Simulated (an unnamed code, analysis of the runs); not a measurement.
## Scatterers in a linear C chain

Which defect blocks the current most, and in which spin?

Calculated with the unnamed code; DFT PBE, plane waves, PAW; relaxation of a chain's period, in the first sound run; inputs show where later runs differ.

Report form: the programs' logs are mostly left out.

**1. Set-up**

The cell holds 1 atom: 1 C. Cell: a = 7.500 Å, b = 7.500 Å, c = 1.414 Å, α = 90.0°, β = 90.0°, γ = 90.0°. Vacuum lies along a and b. The structure's axis is c.

**2. Relaxing the period**

Band widths follow the bond lengths, so the chain is relaxed first. The atoms and the third cell vector are free; the box across stays fixed as vacuum. Moments are seeded so that a magnetic state can form if it lies lower. A Fermi-Dirac smearing is set since the result may be a metal. The pressure printed is a third of the stress's trace over the whole box, vacuum included; only the stress along the axis is relaxed.

The input, input.yaml:

```yaml
crystal:
  lattice:
    - [7.5, 0.0, 0.0]
    - [0.0, 7.5, 0.0]
    - [0.0, 0.0, 1.4136]
  atoms:
    - { symbol: C, position: [0.5, 0.5, 0.0], spin: 0.3 }
magnetization:
  spin_polarized: true
kpoints:
  mp_grid: { grid: [1, 1, 57] }
scf:
  occupations: { method: fermi_dirac, width: 0.05 }
hamiltonian:
  xc: pbe
relax:
  cell: { fix: [a, b, alpha, beta, gamma] }
  max_steps: 60
```

The run is started by

```bash
$ dft run input.yaml --threads 4 --pin off --max-ram 8192MiB --backend cpu --events-out ev --progress --plain --runs-dir out
```

Run time: 4.7 s. Hardware: 4 threads of Arm Neoverse V2, shared host; peak memory 0.3 GiB.

Relaxation path:

```
step  energy less that of the first step (eV)  largest force component (eV/Å)  pressure (GPa)  volume (Å³)
   1                                   0.0000                          0.0000           -6.62        79.52
   2                                  -0.3864                          0.0000           -3.76        75.64
   3                                  -0.5166                          0.0000            0.53        71.76
   4                                  -0.5183                          0.0000            0.01        72.16
  5*                                  -0.5170                          0.0000           -0.02        72.16
   6                                  -0.5170                          0.0000            0.01        72.14
  7*                                  -0.5170                          0.0000            0.01        72.14
```

Relaxation steps marked * repeat the geometry before them on a plane-wave basis chosen anew for their cell, so energy and pressure can jump there.

```
cell as run  before  after  change
      c (Å)   1.414  1.283  -9.3 %
```

Final coordinates:

```
C
1.0
     7.50000    0.00000    0.00000
     0.00000    7.50000    0.00000
     0.00000    0.00000    1.28252
C
1
Cartesian
  3.7500 3.7500 0.0000
```

This step gave:

| Quantity | Value |
| --- | --- |
| energy at zero smearing | -249.9572 eV |
| cell length along the wire | 1.283 Å |

The cell's length comes to 1.283 Å with no moment.

**3. The perfect wire**

This step: DFT PBE, plane waves, PAW; channels and complex bands of a perfect chain (unnamed code).

At the relaxed period the Bloch states of the perfect chain are found at each energy: those that move forward count the open channels, and those that decay describe how a disturbance dies away inside the wire itself. An energy step of 0.035 eV is under the 0.039 eV that the program asks for its thermal average at 300 K.

The input, input.yaml:

```yaml
crystal:
  lattice:
    - [7.5, 0.0, 0.0]
    - [0.0, 7.5, 0.0]
    - [0.0, 0.0, 1.2825155507]
  atoms:
    - { symbol: C, position: [0.5, 0.5, 0.0] }
kpoints:
  mp_grid: { grid: [1, 1, 63] }
scf:
  occupations: { method: fermi_dirac, width: 0.05 }
hamiltonian:
  xc: pbe
output:
  transmission:
    e_range: [-2, 2]
    de: 0.035
    kmesh: [1, 1]
    reduced_basis: true
    leads: [[0, 0]]
```

The job ended after 3.4 s (4 threads; peak memory 0.32 GiB).

This step gave:

```yaml
energy_at_zero_smearing: -249.9578 eV
channels_at_the_energy_nearest_the_fermi_level_one_spin: 2
conductance_of_the_lead_as_this_run_defines_it: 2.000 G₀
band_gap: 0 eV
```

The open channels of the lead, one spin stays at 2 for energy from -2 to 1.99 eV.

The slowest values at each energy, most degenerate partners merged, listed up to 1.5 1/Å. The Im kz of the slowest decaying states by energy, zero at the Fermi level:

```
energy (eV)  decay 1 (Å⁻¹)  decay 2 (Å⁻¹)  decay 3 (Å⁻¹)  decay 4 (Å⁻¹)
     -2.000          0.866           1.27           1.47              -
     -1.790          0.867           1.25           1.45           1.50
     -1.615          0.868           1.23           1.43           1.48
     -1.405          0.869           1.20           1.41           1.46
     -1.195          0.870           1.18           1.39           1.44
     -0.985          0.870           1.16           1.37           1.42
     -0.810          0.869           1.14           1.36           1.41
     -0.600          0.868           1.11           1.33           1.39
     -0.390          0.867           1.09           1.31           1.37
     -0.215          0.865           1.06           1.30           1.35
     -0.005          0.863           1.04           1.27           1.33
      0.205          0.860           1.01           1.25           1.31
      0.415          0.857          0.980           1.23           1.29
      0.590          0.854          0.955           1.21           1.27
      0.800          0.850          0.925           1.19           1.25
      1.010          0.846          0.894           1.17           1.22
      1.185          0.841          0.867           1.15           1.20
      1.395          0.834          0.836           1.12           1.18
      1.605          0.799          0.830           1.10           1.16
      1.815          0.762          0.824           1.07           1.13
```

By hand: the program gives 2.7549 × 10^14 S/m² over the cell's cross-section of 56.25 Å² = 5.625 × 10^-19 m², so one cell conducts 1.550 × 10^-4 S. Divided by G0 = 2e²/h = 7.748 × 10^-5 S this is 2.00 G0, a resistance of 6.45 kΩ.

At the computed energy nearest the Fermi level there are 2 channels a spin, and the thermal average gives 2.00 G₀.

**4. Transmission between the leads, 16 atoms, defect one atom moved sideways, not relaxed**

This step: DFT PBE, plane waves, PAW; transmission of a junction in a chain (unnamed code).

System of this step: linear C chain, one atom moved sideways, not relaxed. The cell holds 16 atoms: 16 C. Its edges and angles: a = 7.500 Å, b = 7.500 Å, c = 20.520 Å, α = 90.0°, β = 90.0°, γ = 90.0°. Regions: held atoms, 8 atoms (8 C); free atoms, 8 atoms (8 C). Vacuum lies along a and b. The structure's axis is c.

The cell is now read as a scatterer between two semi-infinite leads, named by two sites one period apart. The scattering states in its self-consistent potential are matched to the leads' states at each energy. One point across is taken, as for a wire in vacuum.

The input, input.yaml:

```yaml
crystal:
  lattice:
    - [7.5, 0.0, 0.0]
    - [0.0, 7.5, 0.0]
    - [0.0, 0.0, 20.5202488107]
  atoms:
    - { symbol: C, position: [0.5, 0.5, 0.0] }
    - { symbol: C, position: [0.5, 0.5, 0.0625] }
    - { symbol: C, position: [0.5, 0.5, 0.125] }
    - { symbol: C, position: [0.5, 0.5, 0.1875] }
    - { symbol: C, position: [0.5, 0.5, 0.25] }
    - { symbol: C, position: [0.5, 0.5, 0.3125] }
    - { symbol: C, position: [0.5, 0.5, 0.375] }
    - { symbol: C, position: [0.5, 0.5, 0.4375] }
    - { symbol: C, position: [0.606666667, 0.5, 0.5] }
    - { symbol: C, position: [0.5, 0.5, 0.5625] }
    - { symbol: C, position: [0.5, 0.5, 0.625] }
    - { symbol: C, position: [0.5, 0.5, 0.6875] }
    - { symbol: C, position: [0.5, 0.5, 0.75] }
    - { symbol: C, position: [0.5, 0.5, 0.8125] }
    - { symbol: C, position: [0.5, 0.5, 0.875] }
    - { symbol: C, position: [0.5, 0.5, 0.9375] }
kpoints:
  mp_grid: { grid: [1, 1, 6] }
scf:
  occupations: { method: fermi_dirac, width: 0.05 }
hamiltonian:
  xc: pbe
output:
  transmission:
    e_range: [-2, 2]
    de: 0.035
    kmesh: [1, 1]
    reduced_basis: true
    leads: [[15, 0]]
  dos: { projected: true, e_range: [-4, 3] }
  write_potential: true
  write_density: true
  volumetric_format: npy
  elf: true
```

Run time: 16 s. Hardware: 4 threads; peak memory 1.2 GiB.

This step gave:

| Quantity | Value |
| --- | --- |
| energy at zero smearing | -3996.7459 eV |
| transmission at the energy nearest the Fermi level, one spin | 1.652 |
| step of the lead's Hamiltonian | 9.3 meV |
| conductance of the junction | 1.651 G₀ |

The transmission, one spin by energy, zero at the Fermi level:

```
energy (eV)  transmission, one spin
     -2.000                    1.73
     -1.790                    1.74
     -1.615                    1.74
     -1.405                    1.74
     -1.195                    1.74
     -0.985                    1.74
     -0.810                    1.73
     -0.600                    1.72
     -0.390                    1.70
     -0.215                    1.68
     -0.005                    1.65
      0.205                    1.62
      0.415                    1.57
      0.590                    1.54
      0.800                    1.49
      1.010                    1.44
      1.185                    1.39
      1.395                    1.34
      1.605                    1.29
      1.815                    1.24
```

The open channels of the lead, one spin stays at 2 for energy from -2 to 1.99 eV.

Projected DOS an atom over height of the atomic layer and energy from the Fermi level. Layers: C C C C C C C C C C C C C C C C (hydrogen named only where alone); broadened by a Gaussian of 0.15 eV, since few k-points sample the long cell.

Ten even steps from '_' (0.072 states/eV) to '@' (0.702 states/eV), each cell a mean:
```
--__--....--__==++==__--....--__
..__..__....__::::::__....__..__
________________::______________
__::__::__::..::##::..::__::__::
..--..--..--..==%%==..--..--..--
__--__--__--__======__--__--__--
__::__::__::__::..::__::__::__::
..............::++::............
--..--..--::----@@----::--..--..
--..--::::::::--##--::::::::--..
--__::..::::..--::--..::::..::__
::..::..::::..--++--..::::..::..
::--::--::::----@@----::::--::--
::::::::::::::==##==::::::::::::
__::....--__::------::__--....::
..----::==::--==##==--::==::----
::==--::==--::**@@**::--==::--==
..::::::--::::==##==::::--::::::
++::..++--..==++++++==..--++..::
%%--::##++..**@@%%@@**..++##::--
==::..==--..--******--..--==..::
__--##--__==##==::==##==__--##--
```
Columns: height of the atomic layer (Å) from 0 to 19.2; rows upwards: energy from the Fermi level (eV) from -3.98 to 1.47.

ELF in the ca plane at fractional y = 0.500, with atoms of C within 0.2 Å of it. It is the smooth field of the valence electrons, not physical close to the nuclei.

Values, 11 rows by 16 columns, each cell a mean:
```
0.00 0.00 0.00 0.00 0.01 0.11 0.09 0.00 0.00 0.00 0.00 0.00 0.00 0.00 0.00 0.00
0.00 0.01 0.00 0.00 0.04 0.50 0.43 0.02 0.00 0.00 0.01 0.00 0.00 0.01 0.00 0.00
0.08 0.08 0.06 0.06 0.11 0.79 0.71 0.06 0.06 0.06 0.08 0.07 0.07 0.08 0.07 0.07
0.43 0.44 0.39 0.43 0.31 0.76 0.73 0.29 0.43 0.39 0.44 0.42 0.41 0.44 0.41 0.43
0.70 0.74 0.69 0.69 0.61 0.60 0.67 0.63 0.68 0.66 0.73 0.72 0.66 0.66 0.68 0.74
0.54 0.64 0.57 0.46 0.48 0.67 0.68 0.53 0.45 0.50 0.62 0.61 0.48 0.45 0.53 0.65
0.69 0.71 0.68 0.67 0.73 0.46 0.55 0.73 0.67 0.66 0.71 0.70 0.67 0.68 0.67 0.71
0.29 0.30 0.27 0.32 0.42 0.16 0.23 0.40 0.31 0.27 0.31 0.29 0.28 0.30 0.28 0.29
0.04 0.04 0.03 0.05 0.08 0.02 0.03 0.08 0.05 0.03 0.04 0.04 0.03 0.04 0.03 0.04
0.00 0.00 0.00 0.00 0.00 0.00 0.00 0.01 0.00 0.00 0.00 0.00 0.00 0.00 0.00 0.00
0.00 0.00 0.00 0.00 0.00 0.00 0.00 0.00 0.00 0.00 0.00 0.00 0.00 0.00 0.00 0.00
```
Columns run along c (16.0 Å, from fractional 0.22 to 1.00 of the cell), rows up along a (7.5 Å). Atoms in or near the plane, at fractional coordinates: C at (0.25, 0.50), C at (0.31, 0.50), C at (0.38, 0.50), C at (0.44, 0.50), C at (0.50, 0.61), C at (0.56, 0.50), C at (0.62, 0.50), C at (0.69, 0.50), C at (0.75, 0.50), C at (0.81, 0.50), C at (0.88, 0.50), C at (0.94, 0.50).

Electrostatic potential energy in the ca plane at fractional y = 0.500, with atoms of C within 0.2 Å of it. With pseudopotentials it is smooth inside the atoms' cores, unlike the true potential.

Ten even steps from '0' (-71 eV) to '9' (2 eV), each cell a mean:
```
99999999999999999999999999999999999999999999
99999999999999999999999999999999999999999999
99999999999999999999999999999999999999999999
99999999999999999999999999999999999999999999
99999999999999999999999999999999999999999999
99999999999999988999999999999999999999999999
99999999999999843699999999999999999999999999
98899889889988610388898899889889988988998898
75366347536634631463475366347536634753663475
41023004102300677730041023004102300410220040
52144125214412799851252144125214412521441252
87788778778877999987787688678768877876887787
99999999999999999999999999999999999999999999
99999999999999999999999999999999999999999999
99999999999999999999999999999999999999999999
99999999999999999999999999999999999999999999
99999999999999999999999999999999999999999999
99999999999999999999999999999999999999999999
99999999999999999999999999999999999999999999
99999999999999999999999999999999999999999999
```
Columns run along c (16.0 Å, from fractional 0.22 to 1.00 of the cell; values clipped at the 3rd and 97th percentile), rows up along a (7.5 Å). Atoms in or near the plane, at fractional coordinates: C at (0.25, 0.50), C at (0.31, 0.50), C at (0.38, 0.50), C at (0.44, 0.50), C at (0.50, 0.61), C at (0.56, 0.50), C at (0.62, 0.50), C at (0.69, 0.50), C at (0.75, 0.50), C at (0.81, 0.50), C at (0.88, 0.50), C at (0.94, 0.50).

Valence density in the ca plane at fractional y = 0.500, with atoms of C within 0.2 Å of it. It is the smooth field of the valence electrons, not physical close to the nuclei.

Ten even steps from '0' (0.0 e/Å³) to '9' (2.4 e/Å³), each cell a mean:
```
00000000000000000000000000000000000000000000
00000000000000000000000000000000000000000000
00000000000000000000000000000000000000000000
00000000000000000000000000000000000000000000
00000000000000000000000000000000000000000000
00000000000000122100000000000000000000000000
00000000000001256410000000000000000000000000
11111111121112467632112211111111111111111111
55555555555555666665555555555555555555555555
99899889989977643477899899889989988998998899
77777777777766311256777777777777777777777777
33333333333332100023333333333333333333333333
00000000000000000000000000000000000000000000
00000000000000000000000000000000000000000000
00000000000000000000000000000000000000000000
00000000000000000000000000000000000000000000
00000000000000000000000000000000000000000000
00000000000000000000000000000000000000000000
00000000000000000000000000000000000000000000
00000000000000000000000000000000000000000000
```
Columns run along c (16.0 Å, from fractional 0.22 to 1.00 of the cell), rows up along a (7.5 Å). Atoms in or near the plane, at fractional coordinates: C at (0.25, 0.50), C at (0.31, 0.50), C at (0.38, 0.50), C at (0.44, 0.50), C at (0.50, 0.61), C at (0.56, 0.50), C at (0.62, 0.50), C at (0.69, 0.50), C at (0.75, 0.50), C at (0.81, 0.50), C at (0.88, 0.50), C at (0.94, 0.50).

By hand: the program gives 2.2748 × 10^14 S/m² over the cell's cross-section of 56.25 Å² = 5.625 × 10^-19 m², so one cell conducts 1.280 × 10^-4 S. Divided by G0 = 2e²/h = 7.748 × 10^-5 S this is 1.65 G0, a resistance of 7.82 kΩ.

The conductance is 1.65 G₀, with 2 channels a spin open in the lead. The lead's Hamiltonian steps by 9.3 meV, which the program lets pass, though it counts in the error estimate.

**5. Landauer integrals, 16 atoms**

This step: Landauer integrals over the computed T(E), interpolated linearly between its energies (analysis of the runs above).

Conductance and thermopower are moments of T(E) over the thermal window; sliding the window along E stands for a gate that leaves T(E) rigid.

Numbers from this step:

- conductance at 300 K, interpolated from T(E): 1.651 G₀
- thermopower at 300 K: 0.7170 μV/K
- Lorenz number over L0: 0.9991

T(E) held rigid; rough near sharp steps of T(E). The conductance at 300 K by shift of the leads' level:

```
shift of the leads' level (eV)  conductance at 300 K (G₀)
                          -1.6                       1.74
                          -1.4                       1.74
                          -1.2                       1.74
                          -1.0                       1.74
                          -0.8                       1.73
                          -0.6                       1.72
                          -0.4                       1.70
                          -0.2                       1.68
                           0.0                       1.65
                           0.2                       1.62
                           0.4                       1.58
                           0.6                       1.53
                           0.8                       1.49
                           1.0                       1.44
                           1.2                       1.39
                           1.4                       1.34
                           1.6                       1.29
```

T(E) held rigid; rough near sharp steps of T(E). Table of thermopower at 300 K by shift of the leads' level:

shift of the leads' level (eV), thermopower at 300 K (μV/K) and a bar from the least value:
```
    -1.65      -0.04 
    -1.55      -0.03 
    -1.40      -0.01 #
    -1.30       0.00 #
    -1.20       0.02 #
    -1.10       0.05 ##
    -0.95       0.10 ###
    -0.85       0.14 ####
    -0.75       0.19 ####
    -0.65       0.25 ######
    -0.50       0.34 ########
    -0.40       0.42 #########
    -0.30       0.49 ###########
    -0.15       0.60 #############
    -0.05       0.68 ##############
     0.05       0.75 ################
     0.15       0.82 #################
     0.30       0.92 ###################
     0.40       0.97 ####################
     0.50       1.02 #####################
     0.65       1.09 #######################
     0.75       1.13 #######################
     0.85       1.17 ########################
     0.95       1.21 #########################
     1.10       1.26 ##########################
     1.20       1.30 ###########################
     1.30       1.33 ###########################
     1.40       1.37 ############################
     1.55       1.43 #############################
     1.65       1.47 ##############################
```

The two levels move by half the bias each and T(E) is held rigid. Table of current from the zero-bias T(E) by bias:

```
bias (V)  current from the zero-bias T(E) (μA)
   0.000                                     0
   0.100                                  12.8
   0.200                                  25.6
   0.300                                  38.4
   0.400                                  51.2
   0.500                                  63.9
   0.600                                  76.7
   0.700                                  89.4
   0.800                                   102
   0.900                                   115
   1.000                                   127
   1.100                                   140
   1.200                                   153
   1.300                                   165
   1.400                                   178
   1.500                                   190
   1.600                                   203
   1.700                                   215
   1.800                                   228
   1.900                                   240
   2.000                                   252
```

By hand, Mott's formula: S = −(π²k²T/3e) d ln T/dE, and π²k²T/3e = 7.33 μV/K × eV at 300 K. The computed T is 1.66 at -0.075 eV and 1.64 at +0.065 eV, so d ln T/dE ≈ -0.0975 per eV and S ≈ 0.714 μV/K, against 0.717 from the integrals.

The thermopower is 0.717 μV/K. The Lorenz ratio is 1.00, where the Wiedemann-Franz law gives 1. Moving the level by up to 0.1 eV either way gives 0.64 to 0.79 μV/K.

(Part 1 of 3 ends here.)

[Logs are printed without paths, hosts, clocks, repeated set-up lines and the standing remarks that a program may print on its own settings, such as how far it seeks lower states.]

[Hosts, paths, dates, database ids (printed as entryN), source tags and the programs' standing remarks are cut or masked in the printed files.]
